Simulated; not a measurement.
## CuSiMo in the AlB2 type: electron–phonon coupling and resistivity

Aim: how strongly do electrons couple to phonons in CuSiMo in the AlB2 type, and what resistivity does that give?

Program: an electronic-structure code. Level of theory: DFT PBEsol, scalar-relativistic, plane waves, PAW; PAW set soft_1. Results are calculated unless marked as measured.

The structure was built from a prototype and need not be the compound's stable phase.

## 1. Set-up

It takes space group P-6m2 (No. 187, hexagonal). The conventional cell has a = 3.735 Å, b = 3.735 Å, c = 3.922 Å, α = 90.00°, β = 90.00°, γ = 120.00°. Nearest to Mo lie 6 Cu at 2.91 Å and 6 Si at 2.91 Å. Si has 3 Cu at 2.16 Å and 6 Mo at 2.91 Å nearest. Cu has 3 Si at 2.16 Å and 6 Mo at 2.91 Å nearest. Farther neighbours are not listed.

## 2. Rough relaxation

The start is far from rest, so a relaxation with loose thresholds does the first part.

The input, input.yaml:

```yaml
crystal:
  lattice:
    - [3.73526, 0.0, 0.0]
    - [-1.86763, 3.23483, 0.0]
    - [0.0, 0.0, 3.92202]
  atoms:
    - { symbol: Mo, position: [0.0, 0.0, 0.0] }
    - { symbol: Si, position: [0.33333333, 0.66666667, 0.5] }
    - { symbol: Cu, position: [0.66666667, 0.33333333, 0.5] }
kpoints:
  mp_grid: { grid: [6, 6, 6] }
hamiltonian:
  xc: pbesol
  pseudopotentials: { kind: paw, paw: { folder: soft_1 }, xc_functional: pbe }
scf:
  occupations: { method: gaussian, width: 0.1 }
output:
  forces: true
  stress: true
  eigenvalues: true
relax:
  adjacent_minimum: "off"
  f_tol: 0.05
  max_steps: 80
  cell: { stress_tol: 0.5 }
```

On the command line:

```
> dft run input.yaml --threads 4 --pin off --max-ram 12288MiB --backend cpu --events-out ev --progress --plain --runs-dir out
```

Numbers of over 12 decimals in the logs are rounded to 6 here.

What it wrote:

```text
The last accepted step is kept in <dir> (removed where the run ends without a failure and the disk answers)
Engine: dft, x86_64-unknown-linux-gnu
Pseudopotentials: kind: paw
Pseudopotential: Mo, paw, valence charge 14, recommended cutoff 420 eV (normal), soft_1/Mo.paw
Pseudopotential: Si, paw, valence charge 4, recommended cutoff 420 eV (normal), soft_1/Si.paw
Pseudopotential: Cu, paw, valence charge 19, recommended cutoff 420 eV (normal), soft_1/Cu.paw
Functional definition: PBEsol
  exchange = pbesol_x
  correlation = pbesol_c
Crystal: 3 atoms, lattice volume = 47.389 Å³
Basis set: ecut = 420 eV, 925 PW (Γ), exchange–correlation on 50×50×54 points (8 copies of the dense FFT grid, shifted against one another)
Bands: 23, of which v1, the nominal top of the filled ones, is band 19 counted from 1 (18 counted from 0)
Symmetry: 12 space group operations
Space group: P-6m2 (ITA 187), of the structure as read, at distance tolerance 3.6e-5 Å
k-points: 28 of 216 (time reversal used)
Non-local potential: Mo, projectors of the file, l = 0: 3, l = 1: 2, l = 2: 2, l = 3: 1
Non-local potential: Si, projectors of the file, l = 0: 2, l = 1: 2, l = 2: 1
Non-local potential: Cu, projectors of the file, l = 0: 3, l = 1: 2, l = 2: 3, l = 3: 1
PAW form: soft (Blöchl's): semilocal exchange-correlation on the pseudo side does not see the compensation charge
PAW frozen core: Mo, regenerated for the run's functional, and the local potential with it (the file was generated under x = pbe(κ = 0.804, μ = 0.219515), c = pbe(β = 0.066725))
PAW frozen core: Si, regenerated for the run's functional, and the local potential with it (the file was generated under x = pbe(κ = 0.804, μ = 0.219515), c = pbe(β = 0.066725))
PAW frozen core: Cu, regenerated for the run's functional, and the local potential with it (the file was generated under x = pbe(κ = 0.804, μ = 0.219515), c = pbe(β = 0.066725))
PAW one-centre angular grid: Mo, 590 points (default); XC on 64 Gauss nodes
PAW one-centre angular grid: Si, 110 points (default); XC on 64 Gauss nodes
PAW one-centre angular grid: Cu, 590 points (default); XC on 64 Gauss nodes
Initial density: superposition of atomic densities (chi_scale 0.1, normalization cell, long waves kept (reshape's long-wave potential 0.00 eV rms))
Initial wavefunctions: pseudopotential atomic-orbital guess
Functional: x = pbesol(κ = 0.804, μ = 0.123457), c = pbesol(β = 0.046)
SCF iter   1: F=—  HF=-12110.063369 eV  |F-HF|=—  |Δ(HF+E_count)|=         —  Δρ=1.77e-1  dr2=1.61e1  ethr=3.10e-3  ⟨swp⟩=5.7  Hψ=2833  notcnv=0
preconditioner: auto → Kerker (q_TF=auto, 2.618 Å⁻¹)  [metal: Δε(μ)=0.071 eV  Ē_g=6.565 eV  σ=0.100 eV  W_gap=0.37  n_scr=20 (ndim 8)  ℏωp=24.7 eV  f_vac=0.000  D(μ)=2.09/eV (n_scr^D=20)]
SCF iter   2: F=—  HF=-12107.380031 eV  |F-HF|=—  |Δ(HF+E_count)|=    2.68e0  Δρ=6.12e-2  dr2=3.47e0  ethr=3.10e-3  ⟨swp⟩=2.3  Hψ=1515  notcnv=0  defer=6
preconditioner: auto → Resta (q_TF=auto, 2.618 Å⁻¹)  ε∞=15.2  [insulator: Δε(μ)=0.108 eV  Ē_g=6.565 eV  σ=0.100 eV  W_gap=0.52  n_scr=20 (ndim 8)  ℏωp=24.7 eV  f_vac=0.000  D(μ)=2.58/eV (n_scr^D=20)  ε∞_Penn≈15.2]
SCF iter   3: F=—  HF=-12106.787760 eV  |F-HF|=—  |Δ(HF+E_count)|=   5.92e-1  Δρ=5.85e-2  dr2=1.11e0  ethr=3.10e-3  ⟨swp⟩=2.1  Hψ=1218  notcnv=0  defer=6
SCF iter   4: F=—  HF=-12106.594845 eV  |F-HF|=—  |Δ(HF+E_count)|=   1.93e-1  Δρ=9.45e-3  dr2=2.92e-2  ethr=2.99e-3  ⟨swp⟩=2.1  Hψ=1162  notcnv=0  defer=3
SCF iter   5: F=—  HF=-12106.603476 eV  |F-HF|=—  |Δ(HF+E_count)|=   8.63e-3  Δρ=3.96e-3  dr2=1.35e-2  ethr=7.89e-5  ⟨swp⟩=2.1  Hψ=1169  notcnv=0
SCF iter   6: F=—  HF=-12106.603216 eV  |F-HF|=—  |Δ(HF+E_count)|=   2.59e-4  Δρ=3.76e-3  dr2=1.06e-2  ethr=3.66e-5  ⟨swp⟩=2.0  Hψ=1077  notcnv=0
SCF iter   7: F=—  HF=-12106.601921 eV  |F-HF|=—  |Δ(HF+E_count)|=   1.30e-3  Δρ=2.12e-3  dr2=3.71e-3  ethr=2.87e-5  ⟨swp⟩=1.0  Hψ=756  notcnv=0
SCF iter   8: F=—  HF=-12106.601259 eV  |F-HF|=—  |Δ(HF+E_count)|=   6.62e-4  Δρ=6.47e-4  dr2=3.31e-4  ethr=1.00e-5  ⟨swp⟩=1.9  Hψ=700  notcnv=0
SCF iter   9: F=—  HF=-12106.601197 eV  |F-HF|=—  |Δ(HF+E_count)|=   6.17e-5  Δρ=9.76e-5  dr2=7.64e-6  ethr=8.95e-7  ⟨swp⟩=2.0  Hψ=785  notcnv=0
SCF iter  10: F=—  HF=-12106.601199 eV  |F-HF|=—  |Δ(HF+E_count)|=   2.09e-6  Δρ=6.21e-6  dr2=1.96e-8  ethr=2.70e-10  ⟨swp⟩=3.7  Hψ=2899  notcnv=0
SCF iter  11: F=-12106.601199 eV  HF=-12106.601199 eV  |F-HF|=5.89e-10  |Δ(HF+E_count)|=   2.30e-9  Δρ=1.37e-6  dr2=9.63e-10  ethr=5.29e-11  ⟨swp⟩=2.0  Hψ=1866  notcnv=0
SCF 1 converged in 11 iterations: F = -12106.601199 eV  dr2 = 9.63e-10
  greatest PAW one-centre occupation: 1.000 electrons in one spin orbital (limit 2), on the Cu atom at site 2 (counted from 0), in its partial waves of l = 0
relax step   1: F+E_penalty+E_count = -12106.60119891 eV  Δ(F+E_penalty+E_count) = +0.000e0 eV  max|allowed force component| = 1.604e-16 eV/Å  Δτ_max = 0.0000 Å  P = -17.265 GPa  Ω = 47.389 Å³  (11 SCF iters, dr2 threshold 1.00e-7 eV, accepted)
Crystal: 3 atoms, lattice volume = 44.466 Å³
Basis set: ecut = 420 eV, 889 PW (Γ), exchange–correlation on 50×50×54 points (8 copies of the dense FFT grid, shifted against one another)
Initial density: handed on by an earlier stage of this run
Initial wavefunctions: those handed on with the density
iter 1 solved again at ethr=1.92e-4 eV; its pass at ethr=3.10e-3 eV (dr2=7.11e-2 eV) is discarded
SCF iter   1: F=—  HF=-12107.097314 eV  |F-HF|=—  |Δ(HF+E_count)|=         —  Δρ=1.46e-2  dr2=7.13e-2  ethr=1.92e-4  ⟨swp⟩=1.0  Hψ=3382  notcnv=0
preconditioner: auto → Kerker (q_TF=auto, 2.646 Å⁻¹)  [metal: Δε(μ)=0.040 eV  Ē_g=6.502 eV  σ=0.100 eV  W_gap=0.22  n_scr=20 (ndim 8)  ℏωp=25.5 eV  f_vac=0.000  D(μ)=2.34/eV (n_scr^D=20)]
SCF iter   2: F=—  HF=-12107.086555 eV  |F-HF|=—  |Δ(HF+E_count)|=   1.08e-2  Δρ=4.19e-3  dr2=7.79e-3  ethr=1.92e-4  ⟨swp⟩=2.0  Hψ=797  notcnv=0
SCF iter   3: F=—  HF=-12107.084710 eV  |F-HF|=—  |Δ(HF+E_count)|=   1.85e-3  Δρ=2.67e-3  dr2=3.31e-3  ethr=2.11e-5  ⟨swp⟩=2.0  Hψ=856  notcnv=0
SCF iter   4: F=—  HF=-12107.084443 eV  |F-HF|=—  |Δ(HF+E_count)|=   2.67e-4  Δρ=1.11e-3  dr2=2.98e-4  ethr=8.93e-6  ⟨swp⟩=2.0  Hψ=851  notcnv=0
SCF iter   5: F=—  HF=-12107.084490 eV  |F-HF|=—  |Δ(HF+E_count)|=   4.65e-5  Δρ=1.51e-4  dr2=1.15e-5  ethr=8.06e-7  ⟨swp⟩=2.0  Hψ=884  notcnv=0
SCF iter   6: F=—  HF=-12107.084485 eV  |F-HF|=—  |Δ(HF+E_count)|=   4.73e-6  Δρ=5.29e-5  dr2=1.01e-6  ethr=3.11e-8  ⟨swp⟩=2.0  Hψ=911  notcnv=0
SCF iter   7: F=-12107.084486 eV  HF=-12107.084487 eV  |F-HF|=4.37e-8  |Δ(HF+E_count)|=   1.29e-6  Δρ=1.20e-5  dr2=8.16e-8  ethr=8.11e-10  ⟨swp⟩=5.4  Hψ=2779  notcnv=0
[...]
SCF iter   7: F=-12107.435814 eV  HF=-12107.435814 eV  |F-HF|=5.52e-8  |Δ(HF+E_count)|=   1.09e-7  Δρ=1.16e-5  dr2=8.98e-8  ethr=8.11e-10  ⟨swp⟩=5.1  Hψ=2838  notcnv=0
SCF 3 converged in 7 iterations: F = -12107.435814 eV  dr2 = 8.98e-8
relax step   3: F+E_penalty+E_count = -12107.43581411 eV  Δ(F+E_penalty+E_count) = -3.513e-1 eV  max|allowed force component| = 2.159e-16 eV/Å  Δτ_max = 0.0000 Å  P = -5.252 GPa  Ω = 42.117 Å³  energy of the carried Pulay correction = +1.050e-3 eV  (7 SCF iters, dr2 threshold 3.00e-7 eV, accepted)
[... from here on, the SCF cycles and remarks between the steps are left out ...]
relax step   4: F+E_penalty+E_count = -12107.68339632 eV  Δ(F+E_penalty+E_count) = -2.476e-1 eV  max|allowed force component| = 5.551e-17 eV/Å  Δτ_max = 0.0000 Å  P = -0.059 GPa  Ω = 40.407 Å³  energy of the carried Pulay correction = +1.405e-3 eV  (6 SCF iters, dr2 threshold 3.00e-7 eV, accepted)
relax step   5: F+E_penalty+E_count = -12107.86891871 eV  Δ(F+E_penalty+E_count) = -1.855e-1 eV  max|allowed force component| = 5.551e-17 eV/Å  Δτ_max = 0.0000 Å  P = +0.965 GPa  Ω = 39.630 Å³  energy of the carried Pulay correction = +1.549e-3 eV  (6 SCF iters, dr2 threshold 3.00e-7 eV, accepted)
relax step   6: F+E_penalty+E_count = -12107.97059164 eV  Δ(F+E_penalty+E_count) = -1.017e-1 eV  max|allowed force component| = 3.331e-16 eV/Å  Δτ_max = 0.0000 Å  P = +1.869 GPa  Ω = 38.994 Å³  energy of the carried Pulay correction = +1.661e-3 eV  (6 SCF iters, dr2 threshold 3.00e-7 eV, accepted)
relax step   7: F+E_penalty+E_count = -12108.14859081 eV  Δ(F+E_penalty+E_count) = -1.780e-1 eV  max|allowed force component| = 1.240e-16 eV/Å  Δτ_max = 0.0000 Å  P = +0.809 GPa  Ω = 38.700 Å³  energy of the carried Pulay correction = +1.689e-3 eV  (6 SCF iters, dr2 threshold 3.00e-7 eV, accepted)
relax step   8: F+E_penalty+E_count = -12108.09625539 eV  Δ(F+E_penalty+E_count) = +5.234e-2 eV  max|allowed force component| = 2.159e-17 eV/Å  Δτ_max = 0.0000 Å  P = +6.053 GPa  Ω = 37.833 Å³  energy of the carried Pulay correction = +1.860e-3 eV  (6 SCF iters, dr2 threshold 3.00e-7 eV, rejected (line search))
relax step   9: F+E_penalty+E_count = -12108.16751570 eV  Δ(F+E_penalty+E_count) = -1.892e-2 eV  max|allowed force component| = 1.588e-16 eV/Å  Δτ_max = 0.0000 Å  P = -2.589 GPa  Ω = 39.240 Å³  energy of the carried Pulay correction = +1.544e-3 eV  (7 SCF iters, accepted)
relax step  10: F+E_penalty+E_count = -12108.17154288 eV  Δ(F+E_penalty+E_count) = -4.027e-3 eV  max|allowed force component| = 1.226e-16 eV/Å  Δτ_max = 0.0000 Å  P = +0.672 GPa  Ω = 38.654 Å³  energy of the carried Pulay correction = +1.681e-3 eV  (6 SCF iters, dr2 threshold 3.00e-7 eV, accepted)
relax step  11: F+E_penalty+E_count = -12108.17206405 eV  Δ(F+E_penalty+E_count) = -5.212e-4 eV  max|allowed force component| = 1.064e-16 eV/Å  Δτ_max = 0.0000 Å  P = -0.021 GPa  Ω = 38.775 Å³  energy of the carried Pulay correction = +1.653e-3 eV  (6 SCF iters, dr2 threshold 3.00e-7 eV, accepted)
Basis set: ecut = 420 eV, 765 PW (Γ), exchange–correlation on 60×60×40 points (8 copies of the dense FFT grid, shifted against one another)
Initial wavefunctions: pseudopotential atomic-orbital guess (no wavefunctions were taken with the density)
iter 1 solved again at ethr=3.71e-7 eV; its pass at ethr=3.10e-3 eV (dr2=1.37e-4 eV) is discarded
SCF iter   1: F=—  HF=-12108.172941 eV  |F-HF|=—  |Δ(HF+E_count)|=         —  Δρ=2.83e-3  dr2=7.37e-5  ethr=3.71e-7  ⟨swp⟩=3.0  Hψ=4326  notcnv=0
preconditioner: auto → none  [metal: Δε(μ)=0.029 eV  Ē_g=7.090 eV  σ=0.100 eV  W_gap=0.16  n_scr=8 (ndim 8)  ℏωp=27.3 eV  f_vac=0.000  D(μ)=1.57/eV (n_scr^D=8)]
SCF iter   2: F=—  HF=-12108.173520 eV  |F-HF|=—  |Δ(HF+E_count)|=   5.79e-4  Δρ=1.46e-3  dr2=4.25e-5  ethr=1.99e-7  ⟨swp⟩=2.1  Hψ=860  notcnv=0
SCF iter   3: F=—  HF=-12108.173704 eV  |F-HF|=—  |Δ(HF+E_count)|=   1.83e-4  Δρ=3.78e-4  dr2=2.38e-5  ethr=1.15e-7  ⟨swp⟩=2.1  Hψ=925  notcnv=0
SCF iter   4: F=—  HF=-12108.173701 eV  |F-HF|=—  |Δ(HF+E_count)|=   2.59e-6  Δρ=2.05e-5  dr2=1.86e-8  ethr=6.42e-8  ⟨swp⟩=2.0  Hψ=856  notcnv=0
SCF iter   5: F=—  HF=-12108.173703 eV  |F-HF|=—  |Δ(HF+E_count)|=   2.18e-6  Δρ=2.98e-6  dr2=6.46e-10  ethr=5.02e-11  ⟨swp⟩=2.0  Hψ=1140  notcnv=0
SCF iter   6: F=-12108.173703 eV  HF=-12108.173703 eV  |F-HF|=1.09e-10  |Δ(HF+E_count)|=  4.57e-10  Δρ=1.16e-6  dr2=2.61e-11  ethr=1.75e-12  ⟨swp⟩=2.0  Hψ=1935  notcnv=0
SCF 12 converged in 6 iterations: F = -12108.173703 eV  dr2 = 2.61e-11
relax step  12: F+E_penalty+E_count = -12108.17370319 eV  Δ(F+E_penalty+E_count) = -1.639e-3 eV  max|allowed force component| = 1.064e-16 eV/Å  Δτ_max = 0.0000 Å  P = +0.096 GPa  Ω = 38.775 Å³  stress off target by 1.25e-1 GPa  SCF on the basis re-selected at this cell (its energy is not comparable with the rows above)  (6 SCF iters)
basis re-selected at this cell: Δ(F+E_penalty+E_count) = -1.639e-3 eV, ΔP = +0.117 GPa vs the last step (what re-selecting the basis moved, of the pressure what is left beyond the Pulay correction that the steps carried, after the strain that the cell walked since its last selection, with what the two solves' SCF thresholds leave and, on support functions, any second-order correction that the steps lacked; it is no measure of the basis error at this ecutwfc). The dense FFT grid was sized anew with the basis: this SCF ran on 30×30×20 points, the steps before it on 25×25×27, so part of this shift can come from that change (see relax.cell in the input reference). [rest of the remark cut]
SCF converged after 6 iterations
Free energy (F): -12108.173703 eV
Harris-Foulkes:  -12108.173703 eV  (|F-HF|=1.09e-10)
Internal energy: -12108.165870 eV  (E = F + TS)
E sigma→0 (E₀):  -12108.169787 eV
Entropy (-TS):   -0.007833 eV (-2.611 meV/atom)
Fermi energy:    17.593468 eV
--- Per-component energies (eV) ---
  E_band       = -414.147502
  E_kinetic    = 731.156844
  E_local      = -6278.174913  (includes V_loc(G=0)·N_el)
  E_nonlocal   = 1059.873641
  E_hartree    = 2664.555916
  E_xc         = -302.966856
  E_vxc        = -360.263371  (∫ρ·V_xc dr)
  E_paw        = -5427.414678  (= ΣΔE_a)
  E_vpaw       = -895.852637  (= ΣTr[D̂ρ^β])
  E_aug_tail   = 0.001065  (compensation charges beyond the density's cutoff)
  E_ewald      = -4555.643952
  E_core_change = 0.447063  (= ΣΔE_core)
  E_smearing   = -0.007833  (= −TS)
  E_closure    = -0.000000  (closes the sum)
  Σ components = -12108.173703   (vs F -12108.173703, Δ=0.00e0)
--- Forces (eV/Å), atoms counted from 1 ---
  atom   1  Mo    -0.00000000     0.00000000    -0.00000000
  atom   2  Si    -0.00000000     0.00000000    -0.00000000
  atom   3  Cu    -0.00000000     0.00000000    -0.00000000
  max |Σ_I F_I| component: 2.78e-16 eV/Å
--- Stress (GPa, compression-positive) ---
        0.125288      -0.000000       0.000000
       -0.000000       0.125288      -0.000000
       -0.000000      -0.000000       0.037356
  P = ⅓ Tr σ = 0.0960 GPa (0.960 kbar)
--- Band table (eV; the first three rows and the last of 28) ---
  k-point 0: bands = [... 15 lower, 14.5058, 14.6176, 18.5674, 19.2949, 19.2949, 20.6019, 20.6019, 23.3611]
  k-point 1: bands = [... 15 lower, 15.0784, 15.4520, 17.5754, 17.5754, 18.8959, 20.9376, 22.6199, 22.6199]
  k-point 2: bands = [... 15 lower, 15.9589, 15.9589, 16.5800, 16.5800, 19.9007, 20.5122, 21.1309, 21.1309]
  k-point 27: bands = [... 15 lower, 15.3728, 15.7847, 15.9088, 18.7134, 19.2185, 19.6216, 19.8999, 21.3381]
--- Relaxed structure (11 steps of the walk, 10 accepted, 1 SCFs on fresh bases) ---
  F+E_penalty+E_count = -12108.17370319 eV   max|allowed force component| = 1.064e-16 eV/Å   (the final SCF, on the basis selected at the relaxed cell)
  cell:  # Å, volume = 38.7747 Å³
    - [4.068397, 3.698561679353386e-17, 0]
    - [-2.034198, 3.523335, 0]
    - [0, 0, 2.705027]
  atoms:
    - { symbol: Mo, position: [0, 0, 0] }
    - { symbol: Si, position: [0.333333, 0.666667, 0.5] }
    - { symbol: Cu, position: [0.666667, 0.333333, 0.5] }
```

Wall time 14 s (4 threads of Intel Xeon Platinum 8488C (Sapphire Rapids), shared host); peak memory 0.48 GiB; 50 s of CPU time.

The steps of the relaxation:

| step | energy less that of the first step (eV) | largest force component (eV/Å) | pressure (GPa) | volume (Å³) |
| --- | --- | --- | --- | --- |
| 1 | 0.0000 | 0.0000 | -17.27 | 47.39 |
| 2 | -0.4833 | 0.0000 | -11.51 | 44.47 |
| 3 | -0.8346 | 0.0000 | -5.25 | 42.12 |
| 4 | -1.0822 | 0.0000 | -0.06 | 40.41 |
| 5 | -1.2677 | 0.0000 | 0.97 | 39.63 |
| 6 | -1.3694 | 0.0000 | 1.87 | 38.99 |
| 7 | -1.5474 | 0.0000 | 0.81 | 38.70 |
| 8 | -1.4951 | 0.0000 | 6.05 | 37.83 |
| 9 | -1.5663 | 0.0000 | -2.59 | 39.24 |
| 10 | -1.5703 | 0.0000 | 0.67 | 38.65 |
| 11 | -1.5709 | 0.0000 | -0.02 | 38.77 |
| 12* | -1.5725 | 0.0000 | 0.10 | 38.77 |

Relaxation steps marked * repeat the geometry before them on a plane-wave basis chosen anew for their cell, so energy and pressure can jump there. Relaxation step 8 was tried and not accepted.

Forces are held to the 12 operations that the run works with; a distortion that breaks them can't arise in this run.

| cell as run | before | after | change |
| --- | --- | --- | --- |
| a (Å) | 3.735 | 4.068 | +8.9 % |
| b (Å) | 3.735 | 4.068 | +8.9 % |
| c (Å) | 3.922 | 2.705 | -31.0 % |
| volume (Å³/atom) | 15.80 | 12.92 | -18.2 % |

Final coordinates:

```cif
data_structure
_symmetry_space_group_name_H-M 'P 1'
_symmetry_Int_Tables_number 1
_cell_length_a 4.0684
_cell_length_b 4.0684
_cell_length_c 2.7050
_cell_angle_alpha 90.000
_cell_angle_beta 90.000
_cell_angle_gamma 120.000
_cell_volume 38.77
loop_
_atom_site_label
_atom_site_type_symbol
_atom_site_fract_x
_atom_site_fract_y
_atom_site_fract_z
_atom_site_occupancy
Mo1 Mo 0.00000 0.00000 0.00000 1
Si2 Si 0.33333 0.66667 0.50000 1
Cu3 Cu 0.66667 0.33333 0.50000 1
```

Numbers from this step:

```
pressure          : 0.09598 GPa
volume per atom   : 12.92 Å³/atom
metallic on mesh  : yes
gap on the k-mesh : 0 eV
```

The largest force is now zero by symmetry and the largest stress component 0.13 GPa.

## 3. Relaxing cell and atoms

Lattice constant and positions set the bands and the force constants, so the cell is relaxed first.

input.yaml, the sections that differ from step 2:

```yaml
crystal:
  lattice:
    - [4.0683967913, 0.0, 0.0]
    - [-2.0341983957, 3.5233349739, 0.0]
    - [0.0, 0.0, 2.7050269083]
  atoms:
    - { symbol: Mo, position: [0.0, 0.0, 0.0] }
    - { symbol: Si, position: [0.3333333333, 0.6666666667, 0.5] }
    - { symbol: Cu, position: [0.6666666667, 0.3333333333, 0.5] }
kpoints:
  mp_grid: { grid: [9, 9, 12] }
relax:
  adjacent_minimum: "off"
  f_tol: 0.005
  max_steps: 80
  cell: { stress_tol: 0.05 }
# hamiltonian, scf, output: as in step 2
```

What it wrote:

```text
[the first part of the log is left out]
  E_paw        = -5427.399157  (= ΣΔE_a)
  E_vpaw       = -895.822859  (= ΣTr[D̂ρ^β])
  E_aug_tail   = 0.001075  (compensation charges beyond the density's cutoff)
  E_ewald      = -4552.812454
  E_core_change = 0.447063  (= ΣΔE_core)
  E_smearing   = -0.010929  (= −TS)
  E_closure    = 0.000000  (closes the sum)
  Σ components = -12108.161803   (vs F -12108.161803, Δ=0.00e0)
[...]
--- Stress (GPa, compression-positive) ---
        0.002933      -0.000000       0.000000
       -0.000000       0.002933      -0.000000
        0.000000      -0.000000       0.015883
  P = ⅓ Tr σ = 0.0072 GPa (0.072 kbar)
--- Band table (eV; the first three rows and the last of 84) ---
[...]
--- Relaxed structure (4 steps of the walk, 4 accepted, 1 SCFs on fresh bases) ---
[...]
cell:  # Å, volume = 38.8051 Å³
    - [4.079815, 2.8948739261572317e-11, 0]
    - [-2.039908, 3.533224, -1.306673670810955e-19]
    - [0, -1.0031936974735818e-19, 2.692013]
  atoms:
    - { symbol: Mo, position: [0, 0, 0] }
    - { symbol: Si, position: [0.333333, 0.666667, 0.500000] }
    - { symbol: Cu, position: [0.666667, 0.333333, 0.500000] }
```

Elapsed: 12 s, on 4 threads; peak memory 0.51 GiB; 46 s of CPU time.

The steps of the relaxation:

| step | energy less that of the first step (eV) | largest force component (eV/Å) | pressure (GPa) | volume (Å³) |
| --- | --- | --- | --- | --- |
| 1 | 0.0000 | 0.0000 | 0.20 | 38.77 |
| 2 | -0.0009 | 0.0000 | 0.33 | 38.75 |
| 3 | -0.0010 | 0.0000 | -0.23 | 38.85 |
| 4 | -0.0010 | 0.0000 | 0.01 | 38.81 |
| 5 | -0.0011 | 0.0000 | 0.01 | 38.81 |

The log counts 1 steps on a newly chosen plane-wave basis, not all of them marked here; energy and pressure can jump at such steps.

| conventional cell, symmetrised | before | after | change |
| --- | --- | --- | --- |
| a (Å) | 4.068 | 4.080 | +0.3 % |
| b (Å) | 4.068 | 4.080 | +0.3 % |
| c (Å) | 2.705 | 2.692 | -0.5 % |
| volume (Å³/atom) | 12.92 | 12.94 | +0.1 % |

The relaxed structure:

```
Mo Si Cu
1.0
     4.07982    0.00000    0.00000
    -2.03991    3.53322    0.00000
     0.00000    0.00000    2.69201
Mo Si Cu
1 1 1
Cartesian
  0.0000 0.0000 0.0000
  0.0000 2.3555 1.3460
  2.0399 1.1777 1.3460
```

This step gave:

| Property | Result |
| --- | --- |
| pressure | 0.007250 GPa |
| volume per atom | 12.94 Å³/atom |

The largest force is now zero by symmetry and the largest stress component 0.016 GPa.

(Continued in part 2 of 4.)

[Logs are printed without paths, hosts, clocks, repeated set-up lines and the standing remarks that a program may print on its own settings, such as how far it seeks lower states.]

[Hosts, paths, dates, database ids (printed as entryN), source tags and the programs' standing remarks are cut or masked in the printed files.]
